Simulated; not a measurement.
```cif
data_si9c10n
_symmetry_space_group_name_H-M 'P 1'
_symmetry_Int_Tables_number 1
_cell_length_a 9.3000
_cell_length_b 9.3000
_cell_length_c 21.2348
_cell_angle_alpha 90.000
_cell_angle_beta 90.000
_cell_angle_gamma 120.000
_cell_volume 1590.54
loop_
_atom_site_label
_atom_site_type_symbol
_atom_site_fract_x
_atom_site_fract_y
_atom_site_fract_z
_atom_site_occupancy
Si1 Si 0.11111 0.22222 0.40029 1
Si2 Si 0.11226 0.55464 0.37528 1
Si3 Si 0.11226 0.89096 0.37528 1
C4 C 0.22200 0.11133 0.37841 1
C5 C 0.22200 0.44400 0.37841 1
C6 C 0.22179 0.77756 0.37133 1
Si7 Si 0.44237 0.22107 0.37528 1
Si8 Si 0.44237 0.55464 0.37528 1
Si9 Si 0.44444 0.88889 0.37165 1
C10 C 0.55577 0.11154 0.37133 1
C11 C 0.55533 0.44433 0.37625 1
C12 C 0.55577 0.77756 0.37133 1
Si13 Si 0.77870 0.22107 0.37528 1
Si14 Si 0.77778 0.55556 0.37653 1
Si15 Si 0.77870 0.89096 0.37528 1
C16 C 0.88933 0.11133 0.37841 1
C17 C 0.88900 0.44433 0.37625 1
C18 C 0.88900 0.77800 0.37625 1
C19 C 0.11111 0.22222 0.48873 1
N20 N 0.11111 0.22222 0.54365 1
_calc_subject 'Simulated STM of CN on honeycomb SiC, top site'
_calc_method 'plane-wave DFT, PBE-D4, built-in PAW; Tersoff-Hamann images (and 1 further level or step)'
_calc_program 'unnamed code'
_calc_settings_of_one_run 'cutoff 420 eV, 12×12×1 k-mesh, Fermi-Dirac occupations, smearing width 0.05 eV, collinear spin, surface CN on honeycomb SiC, top site, biases (-0.8, -2, -3, 0.8, 2, 3) V, heights (3, 5) Å, PAW set soft 2, starting moments on C, summing to 1 μB'
_calc_cost '4 runs, 15 min in all on 4 threads of Arm Neoverse V1, shared host (the runs of this entry)'
_calc_notes 'The program’s warnings: dispersion switch in reach, seeded moment not kept and xc potential rough in thin density. The in-plane cell was held at the value typed in, not relaxed.'
_calc_work_function '6.72 eV'
_calc_filled_states_sample_bias_minus_0p8_v_setpoint_the_mean_density_at_5_a 'corrugation 2.3 Å, highest over N'
_calc_filled_states_sample_bias_minus_2_v_setpoint_the_mean_density_at_5_a 'corrugation 2.4 Å, highest over N'
_calc_filled_states_sample_bias_minus_3_v_setpoint_the_mean_density_at_5_a 'corrugation 2.7 Å, highest over N'
_calc_empty_states_sample_bias_plus_0p8_v_setpoint_the_mean_density_at_5_a 'corrugation 3.9 Å, highest over N'
_calc_empty_states_sample_bias_plus_2_v_setpoint_the_mean_density_at_5_a 'corrugation 3.9 Å, highest over N'
_calc_empty_states_sample_bias_plus_3_v_setpoint_the_mean_density_at_5_a 'corrugation 1.6 Å, highest 2.0 Å off the nearest upper atom (N)'
```

[Logs are printed without paths, hosts, clocks, repeated set-up lines and the standing remarks that a program may print on its own settings, such as how far it seeks lower states.]

[Hosts, paths, dates, database ids (printed as entryN), source tags and the programs' standing remarks are cut or masked in the printed files.]
